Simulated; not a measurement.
## SrLi2MgP2 (built on the sites of a database entry of SrLiP): phonon inputs changed

Wanted: the effect of changed and faulty phonon settings on SrLi2MgP2 (built on the sites of a database entry of SrLiP).

Program: an electronic-structure code. Level of theory: DFT PBE, scalar-relativistic, plane waves, norm-conserving pseudopotentials. Results are calculated unless marked as measured.

The structure was built from a prototype and need not be the compound's stable phase.

## Step 1: The starting structure

It takes space group P-3m1 (No. 164, trigonal). Conventional cell: a = 4.248 Å, b = 4.248 Å, c = 7.156 Å, α = 90.00°, β = 90.00°, γ = 120.00°. Nearest to Li lie 4 P at 2.49 to 2.67 Å and 3 Mg at 2.69 Å and 3 Li at 3.31 Å and 3 Sr at 3.48 Å. Nearest to Mg lie 6 Li at 2.69 Å and 6 P at 2.90 Å. Nearest to Sr lie 6 P at 3.18 Å and 6 Li at 3.48 Å. Nearest to P lie 4 Li at 2.49 to 2.67 Å and 3 Mg at 2.90 Å and 3 Sr at 3.18 Å. Farther neighbours are not listed.

As a file:

```cif
data_structure
_symmetry_space_group_name_H-M 'P-3m1'
_symmetry_Int_Tables_number 164
_cell_length_a 4.2477
_cell_length_b 4.2477
_cell_length_c 7.1555
_cell_angle_alpha 90.000
_cell_angle_beta 90.000
_cell_angle_gamma 120.000
_cell_volume 111.81
loop_
_atom_site_label
_atom_site_type_symbol
_atom_site_symmetry_multiplicity
_atom_site_Wyckoff_symbol
_atom_site_fract_x
_atom_site_fract_y
_atom_site_fract_z
_atom_site_occupancy
Li1 Li 2 d 0.33333 0.66667 0.15545 1
Mg1 Mg 1 a 0.00000 0.00000 0.00000 1
Sr1 Sr 1 b 0.00000 0.00000 0.50000 1
P1 P 2 d 0.33333 0.66667 0.78270 1
```

## Step 2: Linear response at the zone centre

The cell comes from relaxations at this level that are not shown. The zone centre comes first: it holds the modes that light can see, as far as symmetry allows. The response to a homogeneous field gives the Born charges and the dielectric tensor.

The input, input.yaml:

```yaml
crystal:
  lattice:
    - [4.247696559, 0.0, 0.0]
    - [-2.1238482795, 3.6786131276, 0.0]
    - [0.0, 0.0, 7.1555107032]
  atoms:
    - { symbol: Li, position: [0.3333333333, 0.6666666667, 0.1554506613] }
    - { symbol: Li, position: [0.6666666667, 0.3333333333, 0.8445493387] }
    - { symbol: Mg, position: [0.0, 0.0, 0.0] }
    - { symbol: Sr, position: [0.0, 0.0, 0.5] }
    - { symbol: P, position: [0.3333333333, 0.6666666667, 0.7827004401] }
    - { symbol: P, position: [0.6666666667, 0.3333333333, 0.2172995599] }
kpoints:
  mp_grid: { grid: [6, 6, 4] }
hamiltonian:
  xc: pbe
  pseudopotentials: { kind: nc }
scf:
  occupations: { method: fixed }
output:
  eigenvalues: true
phonons:
  method: dfpt
  dielectric: true
  rigid_motions: translations
```

The run is started by

```
$ dft run input.yaml --threads 8 --pin off --max-ram 14336MiB --backend cpu --events-out ev --progress --plain --runs-dir out
```

Numbers of over 12 decimals in the logs are rounded to 6 here.

The program printed:

```text
Engine: dft, x86_64-unknown-linux-gnu
Pseudopotentials: kind: nc
Pseudopotential: Li, nc, valence charge 3, recommended cutoff 1034.032677 eV (normal), Li.nc.paw
Pseudopotential: Mg, nc, valence charge 10, recommended cutoff 1142.878222 eV (normal), Mg.nc.paw
Pseudopotential: Sr, nc, valence charge 10, recommended cutoff 925.187132 eV (normal), Sr.nc.paw (PseudoDojo's, or run here from an input of PseudoDojo's: the run reads no file of this project's for it)
Pseudopotential: P, nc, valence charge 5, recommended cutoff 598.650497 eV (normal), P.nc.paw
Functional definition: PBE
  parameter kappa = 0.804
  parameter beta = 0.066725
  exchange = pbe_x(kappa = kappa, mu = beta*pi^2/3)
  correlation = pbe_c(beta = beta)
Crystal: 6 atoms, lattice volume = 111.809 Å³
Basis set: ecut = 1142.878222 eV, 9825 PW (Γ), exchange–correlation on 96×96×160 points (8 copies of the dense FFT grid, shifted against one another)
Bands: 24, of which v1, the nominal top of the filled ones, is band 18 counted from 1 (17 counted from 0)
Symmetry: 12 space group operations
k-points: 47 of 144 (irreducible under 2 space group operations, time reversal used)
Non-local potential: Li, projectors of the file, l = 0: 2, l = 1: 2
Non-local potential: Mg, projectors of the file, l = 0: 2, l = 1: 2
Non-local potential: Sr, projectors of the file, l = 0: 2, l = 1: 2, l = 2: 2
Non-local potential: P, projectors of the file, l = 0: 2, l = 1: 2, l = 2: 2
Initial density: superposition of atomic densities (chi_scale 0.1, normalization cell, long waves kept (reshape's long-wave potential 0.06 eV rms))
Initial wavefunctions: pseudopotential atomic-orbital guess
Functional: x = pbe(κ = 0.804, μ = 0.219515), c = pbe(β = 0.066725)
SCF iter   1: F=—  HF=-3323.821680 eV  |F-HF|=—  |Δ(HF+E_count)|=         —  Δρ=2.44e-2  dr2=9.34e-1  ethr=3.10e-3  ⟨swp⟩=5.1  Hψ=4963  notcnv=0  defer=137
preconditioner: auto → Resta (q_TF=auto, 2.259 Å⁻¹)  ε∞=4.5  [insulator: Δε(μ)=0.914 eV  Ē_g=7.484 eV  n_scr=22 (ndim 8)  ℏωp=14.0 eV  f_vac=0.000  ε∞_Penn≈4.5]
SCF iter   2: F=—  HF=-3323.662236 eV  |F-HF|=—  |Δ(HF+E_count)|=   1.59e-1  Δρ=1.45e-2  dr2=3.22e-1  ethr=2.60e-3  ⟨swp⟩=1.3  Hψ=1522  notcnv=0  defer=165
SCF iter   3: F=—  HF=-3323.607820 eV  |F-HF|=—  |Δ(HF+E_count)|=   5.44e-2  Δρ=2.14e-3  dr2=8.06e-3  ethr=8.93e-4  ⟨swp⟩=3.1  Hψ=1563  notcnv=0  defer=188
SCF iter   4: F=—  HF=-3323.609285 eV  |F-HF|=—  |Δ(HF+E_count)|=   1.47e-3  Δρ=5.59e-4  dr2=4.22e-4  ethr=2.24e-5  ⟨swp⟩=3.0  Hψ=1801  notcnv=0  defer=186
SCF iter   5: F=—  HF=-3323.609466 eV  |F-HF|=—  |Δ(HF+E_count)|=   1.81e-4  Δρ=1.63e-4  dr2=7.92e-5  ethr=1.17e-6  ⟨swp⟩=2.0  Hψ=1624  notcnv=0  defer=186
SCF iter   6: F=—  HF=-3323.609493 eV  |F-HF|=—  |Δ(HF+E_count)|=   2.74e-5  Δρ=4.33e-5  dr2=3.23e-6  ethr=2.20e-7  ⟨swp⟩=2.0  Hψ=1325  notcnv=0  defer=186
SCF iter   7: F=—  HF=-3323.609589 eV  |F-HF|=—  |Δ(HF+E_count)|=   9.57e-5  Δρ=8.25e-6  dr2=1.11e-7  ethr=8.97e-9  ⟨swp⟩=2.0  Hψ=1485  notcnv=0  defer=183
SCF iter   8: F=—  HF=-3323.609589 eV  |F-HF|=—  |Δ(HF+E_count)|=   4.17e-8  Δρ=1.83e-6  dr2=2.29e-9  ethr=3.09e-10  ⟨swp⟩=2.1  Hψ=1658  notcnv=0  defer=183
SCF iter   9: F=-3323.609589 eV  HF=-3323.609589 eV  |F-HF|=1.36e-11  |Δ(HF+E_count)|=   1.08e-9  Δρ=5.10e-7  dr2=8.03e-11  ethr=1.00e-12  ⟨swp⟩=17.6  Hψ=11580  notcnv=0
SCF 1 converged in 9 iterations: F = -3323.609589 eV  dr2 = 8.03e-11
DFPT response loops at Γ: preconditioner auto → Resta (q_TF=auto, 2.259 Å⁻¹)  ε∞=8.6 (no band partly filled); β = 1.00, the filter's whole step (`scf.mixing.beta` (0.50) is not read by the response loops at its default; to damp them type it under 1.00, their step now; it binds the ground state too); Broyden in place of MSR1
── the response to a field inside a basis, on 10×10×6 k-points: an SCF that follows is theirs, and a resumed run solves both again ──
Bands: 19, of which v1, the nominal top of the filled ones, is band 18 counted from 1 (17 counted from 0)
k-points: 165 of 600 (irreducible under 4 space group operations)
Initial density: handed on by an earlier stage of this run
Initial wavefunctions: pseudopotential atomic-orbital guess (no wavefunctions were taken with the density)
Eigensolver: Dense (165 Hₖ)
SCF iter   1: F=—  HF=-3323.600936 eV  |F-HF|=—  |Δ(HF+E_count)|=         —  Δρ=1.08e-4  dr2=1.61e-5  ethr=1.00e-1
preconditioner: auto → Resta (q_TF=auto, 2.259 Å⁻¹)  ε∞=7.1  [insulator: Δε(μ)=0.977 eV  Ē_g=5.676 eV  n_scr=22 (ndim 8)  ℏωp=14.0 eV  f_vac=0.000  ε∞_Penn≈7.1]
SCF iter   2: F=—  HF=-3323.600935 eV  |F-HF|=—  |Δ(HF+E_count)|=   3.50e-7  Δρ=5.67e-5  dr2=3.73e-6  ethr=4.48e-8
SCF iter   3: F=—  HF=-3323.600936 eV  |F-HF|=—  |Δ(HF+E_count)|=   4.55e-7  Δρ=9.65e-6  dr2=1.14e-7  ethr=1.04e-8
SCF iter   4: F=-3323.600936 eV  HF=-3323.600936 eV  |F-HF|=2.36e-9  |Δ(HF+E_count)|=   4.16e-8  Δρ=1.75e-6  dr2=2.99e-9  ethr=3.16e-10
SCF 1 converged in 4 iterations: F = -3323.600936 eV  dr2 = 2.99e-9
DFPT response loops at Γ: preconditioner auto → Resta (q_TF=auto, 2.259 Å⁻¹)  ε∞=7.8 (no band partly filled); β = 1.00, the filter's whole step (`scf.mixing.beta` (0.50) is not read by the response loops at its default; to damp them type it under 1.00, their step now; it binds the ground state too); Broyden in place of MSR1
WARN: field response: ε∞ stands inside a basis, on 10×10×6 points; the force constants stand on the 6×6×4 k-mesh, whose period is 9.63 times the interband length at k = (0.0000, 0.0000, 0.0000), direct gap 1.916 eV, under 14: take them and everything formed from them as unconverged, and compare with a denser kpoints.mp_grid
SCF converged after 9 iterations
Free energy (F): -3323.609589 eV
Harris-Foulkes:  -3323.609589 eV  (|F-HF|=1.36e-11)
Internal energy: -3323.609589 eV  (E = F + TS)
E sigma→0 (E₀):  -3323.609589 eV
Fermi energy:    6.580167 eV
--- Per-component energies (eV) ---
  E_band       = -588.371154
  E_kinetic    = 1604.566030
  E_local      = -2750.837419  (includes V_loc(G=0)·N_el)
  E_nonlocal   = -583.651576
  E_hartree    = 917.361653
  E_xc         = -651.313198
  E_vxc        = -693.171333  (∫ρ·V_xc dr)
  E_ewald      = -1859.735080
  E_smearing   = -0.000000  (= −TS)
  E_closure    = 0.000000  (closes the sum)
  Σ components = -3323.609589   (vs F -3323.609589, Δ=0.00e0)
--- Band table (eV; the first three rows and the last of 47) ---
  k-point 0: bands = [... 14 lower, 5.3545, 6.2703, 6.2703, 6.5802, 8.4966, 8.7736, 9.7314, 9.7314, ... 2 higher]
  k-point 1: bands = [... 14 lower, 5.4543, 5.6161, 6.0964, 6.0964, 8.7465, 9.2926, 9.3602, 9.3602, ... 2 higher]
  k-point 2: bands = [... 14 lower, 5.6669, 5.6669, 5.8162, 5.8162, 8.8285, 9.1456, 9.1456, 9.4030, ... 2 higher]
  k-point 46: bands = [... 14 lower, 4.0660, 4.4146, 5.0791, 5.4207, 8.3501, 9.4701, 10.1449, 10.6153, ... 2 higher]
--- Phonons (Γ-DFPT): 8 representative perturbations + reference, on 47 of 144 k-points (Σ response iterations 30) ---
  k mesh reduced under 2 symmetry operations, with k and −k counted as one. Each operation leaves every solved perturbation unchanged. A smaller set is not considered because the run solves the response to a homogeneous field
  ASR residual: 2.270e-2 → 0.000e0 eV/Å²; symmetrization residual: 1.220e-5 eV/Å²
  ASR residual per site (eV/Å²): 8.39e-6 8.39e-6 2.27e-2 6.42e-4 2.21e-5 2.21e-5
  Γ frequencies (cm⁻¹): 0.00 0.00 0.00 110.09 110.09 151.22 169.76 169.76 198.88 198.88 242.34 245.94 280.94 311.25 435.48 435.48 453.26 453.26
  ε∞ (high-frequency dielectric tensor):
        8.855733     0.000000     0.000000
        0.000000     8.855733     0.000000
        0.000000    -0.000000     9.412540
  ε⁰ (static dielectric tensor: ions relaxed, cell fixed):
       20.783129    -0.000000     0.000000
       -0.000000    20.783129    -0.000000
        0.000000    -0.000000    24.486859
  ε⁰ − ε∞ (ionic part):
       11.927396    -0.000000     0.000000
       -0.000000    11.927396    -0.000000
        0.000000    -0.000000    15.074318
  softest optical mode at Γ: 110.09 cm⁻¹; the repairs (sum rule, projections) moved no ω² at Γ by more than (16.21 cm⁻¹)²
  Born effective charges Z* (e; rows j = field, columns β = displacement):
    site 0:
         0.75329    0.00000    0.00000
         0.00000    0.75329   -0.00000
         0.00000    0.00000    0.70617
    site 1:
         0.75329    0.00000    0.00000
         0.00000    0.75329   -0.00000
         0.00000    0.00000    0.70617
    site 2:
         2.69135    0.00000    0.00000
         0.00000    2.69135   -0.00000
         0.00000   -0.00000    1.90103
    site 3:
         2.19808   -0.00000    0.00000
        -0.00000    2.19808    0.00000
         0.00000   -0.00000    3.05466
    site 4:
        -3.19801    0.00000   -0.00000
         0.00000   -3.19801   -0.00000
        -0.00000    0.00000   -3.18402
    site 5:
        -3.19801    0.00000   -0.00000
        -0.00000   -3.19801   -0.00000
        -0.00000    0.00000   -3.18402
  Z* charge neutrality: 2.292e-3 e pre-enforcement
  solved inside a basis spanned on kpoints, on 10×10×6 k-points, its susceptibility summed on 14×14×8: ε∞ is read to err by 3.2e-2, Z* by 1.8e-2 e (field_mesh: kpoints solves on kpoints); Z* is corrected for what the basis lacks
  optical modes at Γ without the LO–TO term, one row a degenerate level:
      ω (cm⁻¹)  modes    IR ((D/Å)²/amu)
        110.09      2             0.7930
        151.22      1            16.0352
        169.76      2             0.0000
        198.88      2            45.2902
        242.34      1             0.0000
        245.94      1             0.5824
        280.94      1             0.0000
        311.25      1             7.6877
        435.48      2             0.0000
        453.26      2             8.2290
  optical modes at Γ + LO–TO along q̂ = [1.0000, 0.0000, 0.0000]:
      ω (cm⁻¹)  modes    IR ((D/Å)²/amu)
        110.09      1             0.3965
        111.45      1             0.0487
        151.22      1            16.0352
[...]
optical modes at Γ + LO–TO along q̂ = [0.0000, 1.0000, 0.0000]:
      ω (cm⁻¹)  modes    IR ((D/Å)²/amu)
[...]
453.26      1             4.1145
        466.60      1             7.6881
  optical modes at Γ + LO–TO along q̂ = [0.0000, 0.0000, 1.0000]:
      ω (cm⁻¹)  modes    IR ((D/Å)²/amu)
        110.09      2             0.7930
        169.76      2             0.0000
        198.88      2            45.2902
        215.03      1             6.9120
        242.34      1             0.0000
        249.73      1             1.3383
        280.94      1             0.0000
        347.69      1            16.0550
        435.48      2             0.0000
        453.26      2             8.2290
```

Elapsed: 70 s, on 8 threads of Intel Xeon Platinum 8488C (Sapphire Rapids), shared host; peak memory 2.7 GiB; 8.8 min of CPU time.

Numbers from this step:

```yaml
gap_on_the_k_mesh: 0.8042 eV
volume_per_atom: 18.63 Å³
sum_rule_residual_before_enforcement: 0.02270 eV/Å²
miss_of_the_charge_sum_rule: 0.002292 e
estimated_error_of_the_dielectric_tensor: 0.03168
estimated_error_of_the_born_charges: 0.01821 e
point_group: -3m
highest_optical_mode_at_the_zone_centre_no_lo_to_term: 453.3 cm⁻¹
lowest_optical_zone_centre_mode: 110.1 cm⁻¹
mean_high_frequency_dielectric_constant: 9.041
largest_born_charge_third_of_the_trace: -3.193 e
mean_static_dielectric_constant: 22.02
top_of_the_zone_centre_spectrum_with_the_field: 466.6 cm⁻¹
```

Without the LO-TO term. Patterns of degenerate modes are one choice out of their space. Modes at Γ, with each element's share of the kinetic energy:

| mode | frequency (cm⁻¹) | symmetry | Li % | Mg % | Sr % | P % |
| --- | --- | --- | --- | --- | --- | --- |
| 1 | 0.0 | acoustic | 7 | 13 | 47 | 33 |
| 2 | 0.0 | acoustic | 7 | 13 | 47 | 33 |
| 3 | 0.0 | acoustic | 7 | 13 | 47 | 33 |
| 4 | 110.1 | Eu | 6 | 25 | 51 | 17 |
| 5 | 110.1 | Eu | 6 | 25 | 51 | 17 |
| 6 | 151.2 | A2u | 1 | 1 | 39 | 59 |
| 7 | 169.8 | Eg | 7 | 0 | 0 | 93 |
| 8 | 169.8 | Eg | 7 | 0 | 0 | 93 |
| 9 | 198.9 | Eu | 0 | 54 | 2 | 43 |
| 10 | 198.9 | Eu | 0 | 54 | 2 | 43 |
| 11 | 242.3 | A1g | 4 | 0 | 0 | 96 |
| 12 | 245.9 | A2u | 15 | 78 | 6 | 0 |
| 13 | 280.9 | A1g | 96 | 0 | 0 | 4 |
| 14 | 311.2 | A2u | 77 | 9 | 7 | 7 |
| 15 | 435.5 | Eg | 93 | 0 | 0 | 7 |
| 16 | 435.5 | Eg | 93 | 0 | 0 | 7 |
| 17 | 453.3 | Eu | 86 | 8 | 0 | 6 |
| 18 | 453.3 | Eu | 86 | 8 | 0 | 6 |

Displacements in mode 5 (110.1 cm⁻¹), the largest set to 1:
```
Li1 -0.66 -0.07  0.00
Li2 -0.66 -0.07  0.00
Mg3 -1.00 -0.11  0.00
Sr4  0.75  0.08  0.00
P5  -0.52 -0.06  0.00
P6  -0.52 -0.06  0.00
```

Displacements in mode 8 (169.8 cm⁻¹), the largest set to 1:
```
Li1  0.58  0.00  0.00
Li2 -0.58  0.00  0.00
Mg3  0.00  0.00  0.00
Sr4  0.00  0.00  0.00
P5  -1.00  0.00  0.00
P6   1.00  0.00  0.00
```

Before it was imposed, the acoustic sum rule was missed by 0.023 eV/Å² and the charge sum rule by 0.0023 e. Small misses are needed for a sound result but don't prove that mesh and cutoff are converged. The lowest optical mode is real, 110 cm⁻¹.

The log warns of the k mesh: “the force constants stand on the 6×6×4 k-mesh, whose period is 9.63 times the interband length at k = (0.0000, 0.0000, 0.0000), direct gap 1.916 eV, under 14: take them and everything formed from them as unconverged”.

(Continued in part 2 of 3.)

[Logs are printed without paths, hosts, clocks, repeated set-up lines and the standing remarks that a program may print on its own settings, such as how far it seeks lower states.]

[Hosts, paths, dates, database ids (printed as entryN), source tags and the programs' standing remarks are cut or masked in the printed files.]
